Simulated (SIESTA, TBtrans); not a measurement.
# Green-function transport: 13 atomic layers of Si(001), Si-terminated, between Fe(100) leads (relaxed at zero bias, lead layers held), part 3 of 3

A study of how the conductance of 13 atomic layers of Si(001), Si-terminated, between Fe(100) leads (relaxed at zero bias, lead layers held) changes with the level of theory. The current runs along the third cell vector; the first and last atoms are layers of the leads.

SIESTA 5.4.2 and TBtrans 5.4.2; PBE, numerical atomic orbitals (DZP), PseudoDojo norm-conserving files converted to PSML; other levels are named step by step (the session's first sound run).

So far, conductance (G₀): step 5 (transmission at zero bias, case PBE, DZP, periodic) 0.0262.

### 6. The junction at zero bias, case basis SZP

This step: PBE, numerical atomic orbitals (SZP), PseudoDojo norm-conserving files converted to PSML; periodic run of the junction (SIESTA 5.4.2).

Changed here: basis SZP. A smaller basis is cheaper as a rule and a larger one more complete; the conductance shows what that is worth. The electrode was run again at this level first.

Input file DEV.fdf:

```
SystemLabel DEV
NumberOfAtoms 47
NumberOfSpecies 2
%block ChemicalSpeciesLabel
  1 26 Fe
  2 14 Si
%endblock ChemicalSpeciesLabel
LatticeConstant 1.0 Ang
%block LatticeVectors
  4.002224 0.000000 0.000000
  0.000000 4.002224 0.000000
  0.000000 0.000000 41.567281
%endblock LatticeVectors
AtomicCoordinatesFormat Ang
%block AtomicCoordinatesAndAtomicSpecies
  0.000000 0.000000 0.707500 1
  2.001112 2.001112 0.707500 1
  2.001112 0.000000 2.122500 1
  0.000000 2.001112 2.122500 1
  0.000000 0.000000 3.537500 1
  2.001112 2.001112 3.537500 1
  2.001112 0.000000 4.952500 1
  0.000000 2.001112 4.952500 1
  0.000000 0.000000 6.367500 1
  2.001112 2.001112 6.367500 1
  2.001112 0.000000 7.782500 1
  0.000000 2.001112 7.782500 1
  -0.000000 -0.000000 9.237310 1
  2.001112 2.001112 9.236969 1
  2.001112 -0.000000 10.719621 1
  -0.000000 2.001112 10.641091 1
  0.000000 -0.000000 11.956642 2
  2.001112 0.000000 13.356126 2
  2.001112 2.001112 14.702512 2
  -0.000000 2.001112 16.061775 2
  0.000000 -0.000000 17.408567 2
  2.001112 0.000000 18.746378 2
  2.001112 2.001112 20.076193 2
  -0.000000 2.001112 21.406037 2
  0.000000 0.000000 22.743944 2
  2.001112 0.000000 24.090877 2
  2.001112 2.001112 25.450343 2
  -0.000000 2.001112 26.795830 2
  0.000000 -0.000000 28.195574 2
  2.001112 0.000000 29.511040 1
  -0.000000 2.001112 29.421790 1
  0.000000 0.000000 30.901821 1
  2.001112 2.001112 30.910345 1
  2.001112 0.000000 32.335502 1
  0.000000 2.001112 32.349744 1
  0.000000 0.000000 33.784781 1
  2.001112 2.001112 33.784781 1
  2.001112 0.000000 35.199781 1
  0.000000 2.001112 35.199781 1
  0.000000 0.000000 36.614781 1
  2.001112 2.001112 36.614781 1
  2.001112 0.000000 38.029781 1
  0.000000 2.001112 38.029781 1
  0.000000 0.000000 39.444781 1
  2.001112 2.001112 39.444781 1
  2.001112 0.000000 40.859781 1
  0.000000 2.001112 40.859781 1
%endblock AtomicCoordinatesAndAtomicSpecies
%block DM.InitSpin
  1 2.50
  2 2.50
  3 2.50
  4 2.50
  5 2.50
  6 2.50
  7 2.50
  8 2.50
  9 2.50
  10 2.50
  11 2.50
  12 2.50
  13 2.50
  14 2.50
  15 2.50
  16 2.50
  30 2.50
  31 2.50
  32 2.50
  33 2.50
  34 2.50
  35 2.50
  36 2.50
  37 2.50
  38 2.50
  39 2.50
  40 2.50
  41 2.50
  42 2.50
  43 2.50
  44 2.50
  45 2.50
  46 2.50
  47 2.50
%endblock DM.InitSpin
XC.Functional GGA
XC.Authors PBE
PAO.BasisSize SZP
PAO.EnergyShift 0.01 Ry
PAO.SplitNorm 0.15
Mesh.Cutoff 300 Ry
ElectronicTemperature 300 K
Spin polarized
MaxSCFIterations 200
SCF.MustConverge true
SCF.DM.Tolerance 0.0001
SCF.H.Tolerance 0.001 eV
SCF.Mixer.Method Pulay
SCF.Mixer.Weight 0.05
SCF.Mixer.History 10
WriteMullikenPop 1
%block kgrid.MonkhorstPack
  6 0 0 0.0
  0 6 0 0.0
  0 0 2 0.0
%endblock kgrid.MonkhorstPack
%block TS.Elecs
  Left
  Right
%endblock TS.Elecs
%block TS.Elec.Left
  HS ELEC.TSHS
  DM-init bulk
  chemical-potential Left
  semi-inf-direction -A3
  electrode-position 1
  bulk true
  Eta 0.0001 eV
  Out-of-core true
  tbt.Out-of-core false
%endblock TS.Elec.Left
%block TS.Elec.Right
  HS ELEC.TSHS
  DM-init bulk
  chemical-potential Right
  semi-inf-direction +A3
  electrode-position end -1
  bulk true
  Eta 0.0001 eV
  Out-of-core true
  tbt.Out-of-core false
%endblock TS.Elec.Right
%block TS.ChemPots
  Left
  Right
%endblock TS.ChemPots
%block TS.ChemPot.Left
  mu V/2
  contour.eq
    begin
      C-Left
      T-Left
    end
%endblock TS.ChemPot.Left
%block TS.Contour.C-Left
  part circle
  from -110.0 eV + V/2 to -10 kT + V/2
  points 40
  method g-legendre
%endblock TS.Contour.C-Left
%block TS.Contour.T-Left
  part tail
  from prev to inf
  points 10
  method g-fermi
%endblock TS.Contour.T-Left
%block TS.ChemPot.Right
  mu -V/2
  contour.eq
    begin
      C-Right
      T-Right
    end
%endblock TS.ChemPot.Right
%block TS.Contour.C-Right
  part circle
  from -110.0 eV - V/2 to -10 kT - V/2
  points 40
  method g-legendre
%endblock TS.Contour.C-Right
%block TS.Contour.T-Right
  part tail
  from prev to inf
  points 10
  method g-fermi
%endblock TS.Contour.T-Right
TS.Elecs.Neglect.Principal true
TS.Contours.Eq.Pole 2.5 eV
%block TS.Contours.nEq
  neq
%endblock TS.Contours.nEq
%block TS.Contour.nEq.neq
  part line
  from -|V|/2 - 5 kT to |V|/2 + 5 kT
  delta 0.02 eV
  method mid-rule
%endblock TS.Contour.nEq.neq
Diag.ParallelOverK true
SaveElectrostaticPotential true
DM.UseSaveDM true
SolutionMethod diagon
TS.HS.Save true
```

The run is started by

```sh
OMP_NUM_THREADS=1 mpirun -n 8 siesta DEV.fdf > szp.scf0.out
```

Output:

```text
[...]
initatomlists: Number of atoms, orbitals, and projectors:     47   559   846
siesta: k-grid: Number of k-points = 46
Attempting to read DM from file... Failed...
InitMesh: MESH = 48 x 48 x 450 = 1036800
[...]
iscf     Eharris(eV)        E_KS(eV)     FreeEng(eV)     dDmax    Ef(eV) dHmax(eV)
[...]
scf:   71  -117398.889113  -117398.889124  -117398.981269  0.000028 -4.277572  0.002269
   scf:   72  -117398.889141  -117398.889132  -117398.981272  0.000220 -4.277594  0.000959
   scf:   73  -117398.889159  -117398.889145  -117398.981274  0.000295 -4.277630  0.000538
   scf:   74  -117398.889188  -117398.889166  -117398.981274  0.000048 -4.277595  0.000665
[...]
SCF Convergence by DM+H criterion
max |DM_out - DM_in|         :     0.0000479037
max |H_out - H_in|      (eV) :     0.0006653652
SCF cycle converged after 74 iterations
siesta:         Total = -117398.889166
siesta:         Fermi =      -4.277595
Job completed
```

Wall time 23 min (8 MPI ranks of AMD EPYC 7R43, shared host); peak memory 2.5 GiB.

This step gave:

```yaml
free_energy: -117398.9813 eV
fermi_energy: -4.278 eV
orbitals: 559
```

Mulliken moment by element, in μB:

```tsv
element	atoms	mean	spread (r.m.s.)	least	largest
Fe	34	2.19	0.11	2.09	2.48
Si	13	-0.03	0.08	-0.23	0.02
```

The atoms farthest from the mean of their element:

```tsv
atom	x, y, z (Å)	Mulliken moment (μB)
Fe16	0.00, 2.00, 10.64	2.48
Fe13	0.00, 0.00, 9.24	2.46
Fe30	2.00, 0.00, 29.51	2.46
Fe32	0.00, 0.00, 30.90	2.43
Si29	0.00, 0.00, 28.20	-0.23
Si17	0.00, 0.00, 11.96	-0.22
Fe39	0.00, 2.00, 35.20	2.09
Fe10	2.00, 2.00, 6.37	2.09
```

The largest force on an atom between the electrode layers is 0.54 eV/Å.

### 7. T(E) at 0 V, case basis SZP

This step: PBE, numerical atomic orbitals (SZP), PseudoDojo norm-conserving files converted to PSML; Hamiltonian of the periodic cell between leads' self-energies (TBtrans 5.4.2).

Input file TBT.fdf:

```
TS.Voltage 0 eV
TBT.HS DEV.TSHS
%block TBT.k
  8 0 0 0.0
  0 8 0 0.0
  0 0 1 0.0
%endblock TBT.k
%block TBT.Contour.line
  from -1.02 eV to 1.02 eV
  delta 0.04 eV
  method mid-rule
%endblock TBT.Contour.line
TBT.T.Bulk true
TBT.DOS.Gf true
TBT.T.Eig 3
TBT.Elecs.Eta 0.0001 eV
%include DEV.fdf
```

The run is started by

```sh
OMP_NUM_THREADS=1 mpirun -n 8 tbtrans TBT.fdf > szp.tbt0.out
```

Output:

```text
[set-up: chosen lines alone; mixer, timer, moment and ruler lines and repeats of a warning are left out throughout]
                           *  WELCOME TO TBtrans  *
reinit: Reading from file TBT.fdf
reinit: System Label: DEV
tbt: Number of transport k-points = 34
tbt: Electronic temperature (reference)             =  300.0000 K
tbt: No applied bias
tbt:           >> Electrodes <<
tbt: >> Left
tbt:   Chemical shift                               =    0.000000 eV
tbt:   Electronic temperature                       =  300.000000 K
[...]
Right principal cell is perfect!
Region (23): [A]-device
  [ 13 -- 35 ]
  [ 1 -- 12 ]
  [ 13 -- 19 ]
  [ 36 -- 47 ]
  [ 29 -- 35 ]
Region (4): [TRI] device region
tbt: [memory] sum of electrode and sparse: 14.114 MB
tbt: Estimated file size of DEV.TBT_UP.nc: 3.745 MB
[...]
Currents (ensure entire Fermi function window):
Left -> Right, V [V] / I [A]:  0.00000     V /  0.00000     A
Left -> Right, V [V] / P [W]:  0.00000     V /  0.00000     W
[...]
tbt: Estimated file size of DEV.TBT_DN.nc: 3.745 MB
[...]
Currents (ensure entire Fermi function window):
Left -> Right, V [V] / I [A]:  0.00000     V /  0.00000     A
Left -> Right, V [V] / P [W]:  0.00000     V /  0.00000     W
```

Run time: 5.9 min. Hardware: 8 MPI ranks; peak memory 0.58 GiB.

Numbers from this step:

```yaml
transmission_of_spin_up: 0.008725
transmission_of_spin_down: 0.01657
open_channels_spin_up: 4.306
open_channels_spin_down: 1.467
conductance: 0.01871 G₀
conductance_per_area: 9.05e12 S/m²
```

Each spin. Table of transmission by energy, zero at the Fermi level:

```tsv
energy (eV)	up	down
-1.000	0.121	0.143
-0.960	0.169	0.138
-0.920	0.241	0.126
-0.880	0.180	0.124
-0.840	0.174	0.128
-0.800	0.166	0.137
-0.720	0.133	0.129
-0.680	0.115	0.0922
-0.640	0.0972	0.0574
-0.560	0.0617	0.0205
-0.520	0.0480	0.0147
-0.440	0.0306	0.0132
-0.400	0.0258	0.0117
-0.360	0.0247	0.00589
-0.280	0.0197	0.00606
-0.240	0.0189	0.00344
-0.200	0.0334	0.00276
-0.120	0.0130	0.0217
-0.080	0.0111	0.0597
-0.040	0.0101	0.0774
0.000	0.00873	0.0166
0.040	0.00840	0.00801
0.080	0.00752	0.00371
0.120	0.00728	0.00454
0.160	0.0267	0.0112
0.200	0.00502	0.00847
0.240	0.00326	0.00132
0.280	0.00715	0.00206
0.360	0.0108	0.00799
0.400	0.00982	0.00289
0.440	0.00969	0.00291
0.520	0.0112	0.00773
0.560	0.0485	0.0151
0.640	0.0171	0.0468
0.680	0.0191	0.0326
0.720	0.0233	0.0292
0.800	0.0458	0.0349
0.840	0.0805	0.0389
0.880	0.0712	0.0407
0.920	0.0828	0.0425
0.960	0.0747	0.0551
1.000	0.0736	0.0994
```

The conductance is 0.0187 G0, 28 % under that of the case PBE, DZP, periodic. That is a thermal mean; T at the Fermi level itself gives 0.0126 G0, and T(E) is not smooth near it. Per area that is a resistance of 0.110 Ω µm².

### 8. Levels compared

This step: transmission of one junction over levels of basis, functional and code, with cost (SIESTA post-processed).

The levels are set side by side. They share one geometry, unless a row names other leads, so they differ by the settings that each row names.

Times from shared hosts. Ladder, by row:

```tsv
level	program	T at E_F, sum over listed spins	conductance (G0)	r.m.s. of T(E) from the first row	core-minutes, all zero-bias steps
PBE, DZP, periodic	TBtrans	0.08704	0.02617	0	480.1
basis SZP	TBtrans	0.02529	0.01871	0.04257	239.1
```

1e-10 stands for smaller values and for energies where a level's lead has no channel. Transmission against energy, zero at the Fermi level:

```tsv
energy (eV)	PBE, DZP, periodic	basis SZP
-1.000	0.297	0.264
-0.920	0.432	0.368
-0.800	0.364	0.304
-0.720	0.329	0.262
-0.600	0.182	0.115
-0.520	0.111	0.0627
-0.440	0.0788	0.0438
-0.320	0.0465	0.0271
-0.240	0.0388	0.0224
-0.160	0.0231	0.0319
-0.040	0.0687	0.0875
0.000	0.0870	0.0253
0.040	0.0211	0.0164
0.160	0.0303	0.0379
0.240	0.0343	0.00458
0.320	0.0150	0.00842
0.440	0.0149	0.0126
0.520	0.0746	0.0189
0.600	0.0652	0.0687
0.720	0.0555	0.0525
0.800	0.124	0.0807
0.920	0.136	0.125
1.000	0.175	0.173
```

### 9. Outcome

```json
{
  "conductance, PBE, DZP, periodic": "0.0262 G₀",
  "conductance, basis SZP": "0.0187 G₀",
  "largest force component left on a free atom in the relaxation shown, at its settings": "0.0903 eV/Å"
}
```

The conductance is 0.0262 G0 by PBE, DZP, periodic and spans 0.0187 (basis SZP) to 0.0262 G0 (PBE, DZP, periodic) over the 2 levels of the ladder counted here; side tests aren't counted. So the choice matters moderately. In the case PBE, DZP, periodic the junction passes 0.88 % of what the lead's channels allow. A band edge or a sharp feature lies within a few thermal energies of the Fermi level, so the conductance differs from T(E_F), and it and the thermopower move with small shifts of the levels. Its spin polarisation (up − down)/(up + down) at the Fermi level is -73 %, and it runs from -73 to 11 % within 0.08 eV. Among rungs that give a conductance the cost spans 239 to 480 core-minutes on shared hosts, where costs within about 30 % count as alike and the number of cycles enters too; no other level comes within 10 % of the conductance by PBE, DZP, periodic. In the case basis SZP T(E), summed over spins, doesn't run one way near the Fermi level; it lies from 0.011 to 0.088 within 0.08 eV. The transverse mesh and the energy step were not refined, so the conductance is not shown to be converged. The join to the bulk electrodes is poor in 1 of the transmission runs shown, as the density of states beside them shows, so differences of a few per cent between cases aren't significant. The barrier is strained to the lead's lattice, with one termination and registry; semilocal functionals give it too small a gap. Of the session's 8 records, 1 is not shown: repeated electrode runs and relaxations, cycles of the same form as earlier ones, some side tests of settings, or summaries that rest on unsound runs.

[Logs are printed without paths, hosts, clocks, repeated set-up lines and the standing remarks that a program may print on its own settings, such as how far it seeks lower states.]

[Hosts, paths, dates, database ids (printed as entryN), source tags and the programs' standing remarks are cut or masked in the printed files.]

[The hand estimate by Mott's formula is printed only where it lies within 25 % of the full integral.]
